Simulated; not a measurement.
# CO on Ag(100): change of the work function, part 3 of 5

How does CO on the bridge site change the work function of Ag(100) as the layer fills?

Plane-wave DFT, PBEsol, built-in PAW (the session's first sound run).

So far, work function, upper face (eV): step 2 (the clean slab) 4.28; step 3 (18 atoms, coverage 0.25 ML, cell 2x2) 4.64.

## (4) The covered slab, k-mesh 5×5×1, coverage 0.5 ML

System of this step: CO/Ag(100). The cell holds 20 atoms: 16 Ag, 2 C and 2 O. Its edges and angles: a = 5.784 Å, b = 5.784 Å, c = 26.841 Å, α = 90.0°, β = 90.0°, γ = 90.0°. Vacuum lies along c.

Another coverage, to see how the dipoles act on each other as their distance changes.

File input.yaml:

```yaml
crystal:
  lattice:
    - [5.7841334702, 0.0, 0.0]
    - [0.0, 5.7841334702, 0.0]
    - [0.0, 0.0, 26.8412060978]
  atoms:
    - { symbol: Ag, position: [0.25, 0.25, 0.3353053498] }
    - { symbol: Ag, position: [0.0, 0.0, 0.4114941765] }
    - { symbol: Ag, position: [0.25, 0.25, 0.486224189] }
    - { symbol: Ag, position: [0.0, 0.0, 0.5592130536] }
    - { symbol: Ag, position: [0.25, 0.75, 0.3353053498] }
    - { symbol: Ag, position: [0.0, 0.5, 0.4114941765] }
    - { symbol: Ag, position: [0.25, 0.75, 0.486224189] }
    - { symbol: Ag, position: [0.0, 0.5, 0.5592130536] }
    - { symbol: Ag, position: [0.75, 0.25, 0.3353053498] }
    - { symbol: Ag, position: [0.5, 0.0, 0.4114941765] }
    - { symbol: Ag, position: [0.75, 0.25, 0.486224189] }
    - { symbol: Ag, position: [0.5, 0.0, 0.5592130536] }
    - { symbol: Ag, position: [0.75, 0.75, 0.3353053498] }
    - { symbol: Ag, position: [0.5, 0.5, 0.4114941765] }
    - { symbol: Ag, position: [0.75, 0.75, 0.486224189] }
    - { symbol: Ag, position: [0.5, 0.5, 0.5592130536] }
    - { symbol: C, position: [0.25, 0.0, 0.6214775162] }
    - { symbol: C, position: [0.75, 0.5, 0.6214775162] }
    - { symbol: O, position: [0.25, 0.0, 0.6646946502] }
    - { symbol: O, position: [0.75, 0.5, 0.6646946502] }
kpoints:
  mp_grid: { grid: [5, 5, 1] }
hamiltonian:
  xc: pbesol
scf:
  occupations: { method: fermi_dirac, width: 0.1 }
  convergence: { dr2_threshold: 1.0e-08 }
efield:
  axis: 3
  dipole_correction: true
  ramp_position: 0.97
  ramp_width: 0.06
relax:
  f_tol: 0.02
  max_steps: 60
  constraints: [{ sites: [0, 1, 4, 5, 8, 9, 12, 13] }]
output:
  bader: true
  dos: { projected: true, e_range: [-8, 4] }
  write_potential: true
  write_density: true
  volumetric_format: npy
```

Launch:

```console
dft run input.yaml --threads 4 --pin off --max-ram 12288MiB --backend cpu --events-out ev --progress --plain --runs-dir out
```

Numbers of over 12 decimals in the logs are rounded to 6 here.

The program printed:

```text
[...]
Crystal: 20 atoms, lattice volume = 898.005 Å³
Basis set: ecut = 420 eV, 17581 PW (Γ), exchange–correlation on 80×80×360 points (8 copies of the dense FFT grid, shifted against one another)
Bands: 195, of which v1, the nominal top of the filled ones, is band 162 counted from 1 (161 counted from 0)
Symmetry: 8 space group operations
[...]
k-points: 9 of 25
[...]
SCF iter   1: F=—  HF=-121963.283697 eV  |F-HF|=—  |Δ(HF+E_count)|=         —  Δρ=7.68e-3  dr2=1.72e0  ethr=1.77e-3  p=-0.321 e·Å  D=-6.48e-2 V/Å  ΔV_dip=1.74 eV  dr2_dipole=6.10e-1  V_vac-E_F(+/−)=6.01/4.27 eV  ⟨swp⟩=8.1  Hψ=7939  notcnv=0  defer=57
[...]
SCF iter  10: F=-121963.066152 eV  HF=-121963.066152 eV  |F-HF|=4.16e-8  |Δ(HF+E_count)|=   3.52e-7  Δρ=6.36e-7  dr2=3.40e-9  ethr=3.09e-12  p=-0.110 e·Å  D=-2.23e-2 V/Å  ΔV_dip=0.60 eV  dr2_dipole=1.16e-10  V_vac-E_F(+/−)=4.94/4.34 eV  ⟨swp⟩=17.2  Hψ=12599  notcnv=0
SCF 1 converged in 10 iterations: F = -121963.066152 eV  dr2 = 3.40e-9
[...]
relax step   1: F+E_penalty+E_count = -121963.06615208 eV  Δ(F+E_penalty+E_count) = +0.000e0 eV  max|allowed force component| = 6.162e-1 eV/Å  Δτ_max = 0.0000 Å  (10 SCF iters, accepted)
[...]
SCF iter   9: F=-121963.100176 eV  HF=-121963.100175 eV  |F-HF|=1.84e-7  |Δ(HF+E_count)|=   4.20e-7  Δρ=6.08e-7  dr2=2.24e-9  ethr=3.09e-12  p=-0.106 e·Å  D=-2.13e-2 V/Å  ΔV_dip=0.57 eV  dr2_dipole=1.42e-10  V_vac-E_F(+/−)=4.90/4.33 eV  ⟨swp⟩=13.8  Hψ=11628  notcnv=0
SCF 2 converged in 9 iterations: F = -121963.100176 eV  dr2 = 2.24e-9
relax step   2: F+E_penalty+E_count = -121963.10017554 eV  Δ(F+E_penalty+E_count) = -3.402e-2 eV  max|allowed force component| = 1.141e-1 eV/Å  Δτ_max = 0.0739 Å  (9 SCF iters, accepted)
SCF iter   1: F=—  HF=-121963.111575 eV  |F-HF|=—  |Δ(HF+E_count)|=         —  Δρ=2.12e-3  dr2=1.27e-2  ethr=2.97e-5  p=-0.106 e·Å  D=-2.13e-2 V/Å  ΔV_dip=0.57 eV  dr2_dipole=2.15e-4  V_vac-E_F(+/−)=4.90/4.33 eV  ⟨swp⟩=3.0  Hψ=4108  notcnv=0  defer=162
[...]
SCF iter   8: F=-121963.108435 eV  HF=-121963.108435 eV  |F-HF|=2.40e-7  |Δ(HF+E_count)|=   5.29e-7  Δρ=7.92e-7  dr2=5.38e-9  ethr=3.09e-12  p=-0.105 e·Å  D=-2.11e-2 V/Å  ΔV_dip=0.57 eV  dr2_dipole=5.81e-10  V_vac-E_F(+/−)=4.90/4.33 eV  ⟨swp⟩=12.3  Hψ=12961  notcnv=0
SCF 3 converged in 8 iterations: F = -121963.108435 eV  dr2 = 5.38e-9
relax step   3: F+E_penalty+E_count = -121963.10843483 eV  Δ(F+E_penalty+E_count) = -8.259e-3 eV  max|allowed force component| = 1.630e-2 eV/Å  Δτ_max = 0.0251 Å  (8 SCF iters, accepted)
[...]
SCF converged after 8 iterations
Free energy (F): -121963.108435 eV
[...]
Internal energy: -121962.912065 eV  (E = F + TS)
E sigma→0 (E₀):  -121963.010250 eV
Entropy (-TS):   -0.196370 eV (-9.819 meV/atom)
Fermi energy:    2.521025 eV
Dipole field:    D = -0.021108 V/Å  (p = -0.104754 e·Å, saw-weighted, corrected)
Work function:   Φ+ = 4.9010 eV   Φ− = 4.3344 eV
[...]
--- Forces (eV/Å), atoms counted from 1 ---
  atom   1  Ag     0.00000000    -0.00839077     0.26763606
  atom   2  Ag     0.09239530     0.00000000    -0.26730541
  atom   3  Ag     0.00000000    -0.00174314    -0.00533637
  atom   4  Ag    -0.00036212    -0.00000000     0.01629673
  atom   5  Ag     0.00000000     0.00839077     0.26763606
  atom   6  Ag    -0.09239530     0.00000000    -0.26730541
  atom   7  Ag     0.00000000     0.00174314    -0.00533637
  atom   8  Ag     0.00036212    -0.00000000     0.01629673
  atom   9  Ag     0.00000000     0.00839077     0.26763606
  atom  10  Ag    -0.09239530     0.00000000    -0.26730541
  atom  11  Ag     0.00000000     0.00174314    -0.00533637
  atom  12  Ag     0.00036212    -0.00000000     0.01629673
  atom  13  Ag     0.00000000    -0.00839077     0.26763606
  atom  14  Ag     0.09239530     0.00000000    -0.26730541
  atom  15  Ag     0.00000000    -0.00174314    -0.00533637
  atom  16  Ag    -0.00036212    -0.00000000     0.01629673
  atom  17  C      0.00000000    -0.00000000    -0.01526569
  atom  18  C      0.00000000    -0.00000000    -0.01526569
  atom  19  O     -0.00000000     0.00000000    -0.00733027
  atom  20  O     -0.00000000     0.00000000    -0.00733027
  max |Σ_I F_I| component: 2.79e-5 eV/Å
--- Band table (eV; the first three rows and the last of 9) ---
  k-point 0: bands = [... 158 lower, 1.8471, 1.8677, 2.0247, 2.0293, 2.5993, 2.6104, 2.9415, 3.0858, ... 29 higher]
  k-point 1: bands = [... 158 lower, 0.9684, 2.0875, 2.2795, 2.4685, 2.8778, 3.1685, 3.3247, 3.5970, ... 29 higher]
  k-point 2: bands = [... 158 lower, 1.5432, 2.0209, 2.5693, 2.9304, 3.1461, 3.3278, 3.3344, 3.7848, ... 29 higher]
  k-point 8: bands = [... 158 lower, 0.6905, 0.7183, 1.4899, 1.5278, 2.2311, 2.5839, 3.2282, 3.6613, ... 29 higher]
--- Relaxed structure (3 steps of the walk, 3 accepted, 0 SCFs on fresh bases) ---
  F+E_penalty+E_count = -121963.10843483 eV   max|allowed force component| = 1.630e-2 eV/Å
  atoms:
    - { symbol: Ag, position: [0.250000, 0.250000, 0.3353053498] }
    - { symbol: Ag, position: [0.0, 0.0, 0.411494] }
    - { symbol: Ag, position: [0.250000, 0.254340, 0.485974] }
    - { symbol: Ag, position: [-0.00217602, 0.0, 0.561083] }
    - { symbol: Ag, position: [0.250000, 0.750000, 0.3353053498] }
    - { symbol: Ag, position: [0.0, 0.500000, 0.411494] }
    - { symbol: Ag, position: [0.250000, 0.745660, 0.485974] }
    - { symbol: Ag, position: [0.00217602, 0.500000, 0.561083] }
    - { symbol: Ag, position: [0.750000, 0.250000, 0.3353053498] }
    - { symbol: Ag, position: [0.500000, 0.0, 0.411494] }
    - { symbol: Ag, position: [0.750000, 0.245660, 0.485974] }
    - { symbol: Ag, position: [0.502176, 0, 0.561083] }
    - { symbol: Ag, position: [0.750000, 0.750000, 0.3353053498] }
    - { symbol: Ag, position: [0.500000, 0.500000, 0.411494] }
    - { symbol: Ag, position: [0.750000, 0.754340, 0.485974] }
    - { symbol: Ag, position: [0.497824, 0.500000, 0.561083] }
    - { symbol: C, position: [0.250000, 0, 0.622807] }
    - { symbol: C, position: [0.750000, 0.500000, 0.622807] }
    - { symbol: O, position: [0.250000, 0.0, 0.665805] }
    - { symbol: O, position: [0.750000, 0.500000, 0.665805] }
--- Bader charges: 20 sites ---
  site symbol  charge [e]  shift [e]
     0     Ag     -0.0214     0.0000
     1     Ag      0.0186     0.0000
     2     Ag     -0.0057     0.0000
     3     Ag      0.0864     0.0012
     4     Ag     -0.0214     0.0000
     5     Ag      0.0186     0.0000
     6     Ag     -0.0057     0.0000
     7     Ag      0.0864     0.0012
     8     Ag     -0.0214     0.0000
     9     Ag      0.0186     0.0000
    10     Ag     -0.0057     0.0000
    11     Ag      0.0864     0.0012
    12     Ag     -0.0214     0.0000
    13     Ag      0.0186     0.0000
    14     Ag     -0.0057     0.0000
    15     Ag      0.0864     0.0012
    16      C      0.9215     0.0026
    17      C      0.9215     0.0026
    18      O     -1.0773     0.0049
    19      O     -1.0773     0.0049
  estimated error of the sums over rays = 3.7e-4 e
```

It took 3.4 min on 4 threads of Arm Neoverse V1, shared host; peak memory 4.1 GiB; 13 min of CPU time.

The steps of the relaxation:

```tsv
step	energy less that of the first step (eV)	largest force component (eV/Å)
1	0.0000	0.6162
2	-0.0340	0.1141
3	-0.0423	0.0163
```

The run keeps the 8 symmetry operations that it works with, so distortions that break them were not tested.

The atoms that moved most (Å):

```tsv
atom	dx	dy	dz	length
Ag12	0.013	0.000	0.050	0.052
Ag4	-0.013	0.000	0.050	0.052
Ag8	0.013	0.000	0.050	0.052
Ag16	-0.013	0.000	0.050	0.052
C18	0.000	0.000	0.036	0.036
C17	0.000	0.000	0.036	0.036
O20	0.000	0.000	0.030	0.030
O19	0.000	0.000	0.030	0.030
```

Final coordinates:

```
Ag C O
1.0
     5.78413    0.00000    0.00000
     0.00000    5.78413    0.00000
     0.00000    0.00000   26.84121
Ag C O
16 2 2
Direct
  0.25000 0.25000 0.33531
  0.00000 0.00000 0.41149
  0.25000 0.25434 0.48597
  0.99782 0.00000 0.56108
  0.25000 0.75000 0.33531
  0.00000 0.50000 0.41149
  0.25000 0.74566 0.48597
  0.00218 0.50000 0.56108
  0.75000 0.25000 0.33531
  0.50000 0.00000 0.41149
  0.75000 0.24566 0.48597
  0.50218 0.00000 0.56108
  0.75000 0.75000 0.33531
  0.50000 0.50000 0.41149
  0.75000 0.75434 0.48597
  0.49782 0.50000 0.56108
  0.25000 0.00000 0.62281
  0.75000 0.50000 0.62281
  0.25000 0.00000 0.66581
  0.75000 0.50000 0.66581
```

This step gave:

```
energy at zero smearing        : -121963.0102 eV
work function, upper face      : 4.901 eV
work function, lower face      : 4.334 eV
dipole along the normal        : -0.1048 e·Å
step between the vacuum levels : 0.5666 eV
```

The density of states has structure finer than the step of the table below, so its rows give means over 0.25 eV, whole bins alone (the curve runs from -8 to 1.98 eV). Peaks (eV: height): -4.990: 76.0, -4.870: 85.3, -4.660: 88.9, -4.420: 69.3, -3.340: 75.2, -3.070: 72.3, -2.950: 67.9.

The density of states by energy, zero at the Fermi level; means over each step:

```tsv
energy (eV)	density of states (states/eV a cell)
-7.75	8.83
-7.50	19.5
-7.25	14.8
-7.00	1.97
-6.75	2.35
-6.50	2.11
-6.25	15.1
-6.00	42.8
-5.75	36.6
-5.50	41.9
-5.25	41.1
-5.00	48.9
-4.75	56.6
-4.50	54.8
-4.25	43.6
-4.00	47.3
-3.75	50.6
-3.50	57.0
-3.25	55.8
-3.00	51.2
-2.75	10.5
-2.50	5.62
-2.25	5.13
-2.00	3.31
-1.75	4.65
-1.50	4.46
-1.25	4.08
-1.00	5.09
-0.75	5.48
-0.50	4.80
-0.25	4.15
0.00	6.95
0.25	6.04
0.50	4.80
0.75	8.57
1.00	2.80
1.25	7.42
1.50	8.47
1.75	6.70
```

Projected DOS per atom over height of the atomic layer and energy from the Fermi level. Layers: Ag4 Ag4 Ag4 Ag4 C2 O2 from below.

Ten even steps from '0' (0.00 states/eV) to '9' (4.52 states/eV), each cell a mean:
```
000010
000010
000010
000000
000000
000000
000000
000000
000000
000000
333100
986400
947600
844800
677800
554600
464600
168400
011000
000000
000069
000134
```
Columns: height of the atomic layer (Å) from 9 to 17.9 (not evenly spaced); rows upwards: energy from the Fermi level (eV) from -7.96 to 1.95.

The relaxation took 3 steps and lowered the energy by 0.042 eV; the largest force on the free atoms ends at 0.016 eV/Å.

The covered face has 4.90 eV, +0.62 eV against the clean one; the bare back face has moved by +0.03 eV, a measure of how thin the slab is.

## (5) Adsorbate added, k-mesh 10×10×1, coverage 1 ML

System of this step: CO/Ag(100). The cell holds 6 atoms: 4 Ag, 1 C and 1 O. Cell: a = 2.892 Å, b = 2.892 Å, c = 26.841 Å, α = 90.0°, β = 90.0°, γ = 90.0°. Vacuum lies along c.

Another coverage, to see how the dipoles act on each other as their distance changes.

input.yaml, the sections that differ from step 4:

```yaml
crystal:
  lattice:
    - [2.8920667351, 0.0, 0.0]
    - [0.0, 2.8920667351, 0.0]
    - [0.0, 0.0, 26.8412060978]
  atoms:
    - { symbol: Ag, position: [0.5, 0.5, 0.3353053498] }
    - { symbol: Ag, position: [0.0, 0.0, 0.4114941765] }
    - { symbol: Ag, position: [0.5, 0.5, 0.486224189] }
    - { symbol: Ag, position: [0.0, 0.0, 0.5592130536] }
    - { symbol: C, position: [0.5, 0.0, 0.6214775162] }
    - { symbol: O, position: [0.5, 0.0, 0.6646946502] }
kpoints:
  mp_grid: { grid: [10, 10, 1] }
relax:
  f_tol: 0.02
  max_steps: 60
  constraints: [{ sites: [0, 1] }]
output:
  bader: true
  write_potential: true
  write_density: true
  volumetric_format: npy
# hamiltonian, scf, efield: as in step 4
```

The program printed:

```text
[...]
Crystal: 6 atoms, lattice volume = 224.501 Å³
Basis set: ecut = 420 eV, 4349 PW (Γ), exchange–correlation on 40×40×360 points (8 copies of the dense FFT grid, shifted against one another)
Bands: 52, of which v1, the nominal top of the filled ones, is band 43 counted from 1 (42 counted from 0)
Symmetry: 4 space group operations
[...]
- { symbol: C, position: [0.500000, 0.0, 0.623617] }
    - { symbol: O, position: [0.500000, 0.0, 0.666625] }
--- Bader charges: 6 sites ---
  site symbol  charge [e]  shift [e]
     0     Ag     -0.0208     0.0000
     1     Ag      0.0158     0.0000
     2     Ag     -0.0294     0.0000
     3     Ag      0.1894     0.0024
     4      C      0.9097     0.0028
     5      O     -1.0647     0.0052
  estimated error of the sums over rays = 3.0e-4 e
[key lines of the parts left out:]
SCF converged after 5 iterations
Free energy (F): -30893.558534 eV
Fermi energy:    2.717282 eV
Dipole field:    D = -0.042545 V/Å  (p = -0.052785 e·Å, saw-weighted, corrected)
Work function:   Φ+ = 5.5767 eV   Φ− = 4.4346 eV
```

It took 50 s on 4 threads; peak memory 0.69 GiB; 3.3 min of CPU time.

Relaxation path:

```tsv
step	energy less that of the first step (eV)	largest force component (eV/Å)
1	0.0000	0.6807
2	-0.0148	0.1592
3	-0.0194	0.0899
4	-0.0197	0.0322
5	-0.0197	0.0002
```

Forces are held to the 4 operations that the run works with; a distortion that breaks them can't arise in this run.

The atoms that moved most (Å):

```tsv
atom	dx	dy	dz	length
Ag4	0.000	0.000	0.098	0.098
C5	0.000	0.000	0.057	0.057
O6	0.000	0.000	0.052	0.052
Ag3	0.000	0.000	0.005	0.005
```

The relaxed structure:

```xyz
6
Lattice="2.8921 0.0000 0.0000 0.0000 2.8921 0.0000 0.0000 0.0000 26.8412" Properties=species:S:1:pos:R:3
Ag    1.4460    1.4460    9.0000
Ag    0.0000    0.0000   11.0450
Ag    1.4460    1.4460   13.0562
Ag    0.0000    0.0000   15.1079
C     1.4460    0.0000   16.7386
O     1.4460    0.0000   17.8930
```

Running mean over 2.045 Å of the planar mean; the ramp of the sawtooth is left out. Table of electron's electrostatic potential energy less the Fermi level by z:

```tsv
z (Å)	electron's electrostatic potential energy less the Fermi level (eV)
3.5	4.43
4.0	4.43
4.5	4.43
5.0	4.43
5.5	4.42
6.0	4.39
6.5	4.27
7.0	3.85
7.5	2.16
8.0	-1.06
8.5	-4.14
9.0	-5.49
9.5	-5.75
10.0	-5.81
10.5	-5.86
11.0	-5.93
11.5	-6.05
12.0	-6.12
12.5	-6.05
13.0	-5.94
13.5	-5.95
14.0	-6.06
14.5	-6.22
15.0	-6.38
15.5	-6.72
16.0	-6.52
16.5	-4.76
17.0	-4.40
17.5	-3.69
18.0	-0.735
18.5	1.41
19.0	3.70
19.5	5.28
20.0	5.54
20.5	5.57
21.0	5.58
21.5	5.58
22.0	5.58
22.5	5.58
23.0	5.58
23.5	5.58
```

The relaxation took 5 steps and lowered the energy by 0.020 eV; the largest force on the free atoms ends at 2.1e-4 eV/Å.

The covered face has 5.58 eV, +1.30 eV against the clean one; the bare back face has moved by +0.13 eV, a measure of how thin the slab is.

## (6) Work function against coverage

This step: plane-wave DFT, PBEsol, built-in PAW; work function against coverage.

The runs are now put side by side.

Numbers from this step:

* work function of the clean face: 4.280 eV
* largest change of the work function: 1.297 eV

Work function of the covered face against coverage:

```tsv
coverage (adsorbates/nm²)	work function of the covered face (eV)
0.00	4.28
2.99	4.64
5.98	4.90
11.96	5.58
```

The dipole per adsorbate comes from the change of the cell's dipole. Coverage, by row:

```tsv
coverage (1/nm²)	coverage (ML)	work function (eV)	change (eV)	dipole per adsorbate, positive end outwards (debye)	mean height of the added atoms over the highest substrate atom (Å)
2.989	0.25	4.641	0.3609	-0.255	2.218
5.978	0.5	4.901	0.6208	-0.261	2.234
11.96	1	5.577	1.297	-0.258	2.208
```

## (7) The slab at 0.25 ML, atoms frozen

This step: plane-wave DFT, PBEsol, built-in PAW.

System of this step: CO/Ag(100). The cell holds 18 atoms: 16 Ag, 1 C and 1 O. Its edges and angles: a = 5.784 Å, b = 5.784 Å, c = 26.841 Å, α = 90.0°, β = 90.0°, γ = 90.0°. Vacuum lies along c.

To see where the charge goes, the covered slab, the bare substrate and the adsorbate layer are each run at the same frozen positions and on the same grid.

File input.yaml:

```yaml
crystal:
  lattice:
    - [5.7841334702, 0.0, 0.0]
    - [0.0, 5.7841334702, 0.0]
    - [0.0, 0.0, 26.8412060978]
  atoms:
    - { symbol: Ag, position: [0.25, 0.25, 0.3353053498] }
    - { symbol: Ag, position: [0.0, 0.0, 0.4114941765] }
    - { symbol: Ag, position: [0.25, 0.2495891228, 0.4857037392] }
    - { symbol: Ag, position: [-0.0042243435, 0.0, 0.5628027689] }
    - { symbol: Ag, position: [0.25, 0.75, 0.3353053498] }
    - { symbol: Ag, position: [0.0, 0.5, 0.4114941765] }
    - { symbol: Ag, position: [0.25, 0.7504108772, 0.4857037392] }
    - { symbol: Ag, position: [-0.0021954225, 0.5, 0.5583807469] }
    - { symbol: Ag, position: [0.75, 0.25, 0.3353053498] }
    - { symbol: Ag, position: [0.5, 0.0, 0.4114941765] }
    - { symbol: Ag, position: [0.75, 0.2448003975, 0.4869554477] }
    - { symbol: Ag, position: [0.5042243435, 0.0, 0.5628027689] }
    - { symbol: Ag, position: [0.75, 0.75, 0.3353053498] }
    - { symbol: Ag, position: [0.5, 0.5, 0.4114941765] }
    - { symbol: Ag, position: [0.75, 0.7551996025, 0.4869554477] }
    - { symbol: Ag, position: [0.5021954225, 0.5, 0.5583807469] }
    - { symbol: C, position: [0.25, 0.0, 0.6239296516] }
    - { symbol: O, position: [0.25, 0.0, 0.6669125014] }
kpoints:
  mp_grid: { grid: [5, 5, 1] }
hamiltonian:
  xc: pbesol
scf:
  occupations: { method: fermi_dirac, width: 0.1 }
  convergence: { dr2_threshold: 1.0e-08 }
efield:
  axis: 3
  dipole_correction: true
  ramp_position: 0.97
  ramp_width: 0.06
output:
  write_potential: true
  write_density: true
  volumetric_format: npy
```

The program printed:

```text
[...]
Crystal: 18 atoms, lattice volume = 898.005 Å³
Basis set: ecut = 420 eV, 17581 PW (Γ)
Bands: 189, of which v1, the nominal top of the filled ones, is band 157 counted from 1 (156 counted from 0)
Symmetry: 4 space group operations
[...]
k-points: 9 of 25
[...]
SCF iter   1: F=—  HF=-121157.320113 eV  |F-HF|=—  |Δ(HF+E_count)|=         —  Δρ=6.11e-3  dr2=6.03e-1  ethr=1.77e-3  p=-0.181 e·Å  D=-3.64e-2 V/Å  ΔV_dip=0.98 eV  dr2_dipole=1.19e-1  V_vac-E_F(+/−)=5.30/4.33 eV  ⟨swp⟩=7.4  Hψ=7351  notcnv=0  defer=92
[...]
SCF iter  10: F=-121157.206816 eV  HF=-121157.206816 eV  |F-HF|=2.07e-9  |Δ(HF+E_count)|=   8.79e-8  Δρ=5.66e-7  dr2=2.59e-9  ethr=3.18e-12  p=-0.049 e·Å  D=-9.92e-3 V/Å  ΔV_dip=0.27 eV  dr2_dipole=1.46e-11  V_vac-E_F(+/−)=4.64/4.37 eV  ⟨swp⟩=16.9  Hψ=7379  notcnv=0
SCF 1 converged in 10 iterations: F = -121157.206816 eV  dr2 = 2.59e-9
[...]
SCF converged after 10 iterations
Free energy (F): -121157.206816 eV
[...]
Internal energy: -121157.019247 eV  (E = F + TS)
E sigma→0 (E₀):  -121157.113032 eV
Entropy (-TS):   -0.187568 eV (-10.420 meV/atom)
Fermi energy:    2.353920 eV
Dipole field:    D = -0.009921 V/Å  (p = -0.049233 e·Å, saw-weighted, corrected)
Work function:   Φ+ = 4.6412 eV   Φ− = 4.3749 eV
[...]
--- Band table (eV; the first three rows and the last of 9) ---
  k-point 0: bands = [... 153 lower, 1.7767, 1.8496, 1.8631, 2.0115, 2.2219, 2.4550, 2.4577, 3.0446, ... 28 higher]
  k-point 1: bands = [... 153 lower, 0.7302, 2.0221, 2.1114, 2.4201, 2.5751, 2.7994, 3.2855, 3.4214, ... 28 higher]
  k-point 2: bands = [... 153 lower, 1.0266, 1.8279, 2.5264, 2.6872, 3.1094, 3.2566, 3.4542, 3.5251, ... 28 higher]
  k-point 8: bands = [... 153 lower, 0.2669, 0.6254, 1.0172, 1.5216, 2.0295, 2.3439, 3.1065, 3.3032, ... 28 higher]
```

Wall time 75 s (4 threads); peak memory 3.8 GiB; 5 min of CPU time.

In the SCF lines HF is the Harris–Foulkes energy and dr2 the Hartree energy of the density residual, in eV; the loop may stop once dr2 is under the threshold and the program's other checks hold. Hψ counts applications of the Hamiltonian.

This step gave:

| Quantity | Value |
| --- | --- |
| energy at zero smearing | -121157.1130 eV |
| work function, upper face | 4.641 eV |
| work function, lower face | 4.375 eV |
| dipole along the normal | -0.04923 e·Å |
| step between the vacuum levels | 0.2663 eV |

The work function of the upper face is 4.64 eV.

[end of part 3 of 5]

[Logs are printed without paths, hosts, clocks, repeated set-up lines and the standing remarks that a program may print on its own settings, such as how far it seeks lower states.]

[Hosts, paths, dates, database ids (printed as entryN), source tags and the programs' standing remarks are cut or masked in the printed files.]

[Maps of the electrostatic potential energy from the program leave out the sawtooth potential of an applied field or a dipole correction, so their vacuum need not be flat; planar profiles and work functions include it.]

[The density of states shown here was stored with 400 of the rows of the run's finer table, so its peaks can read low, often by over a quarter, or be missed, and its means over a window can be off by a tenth or more.]
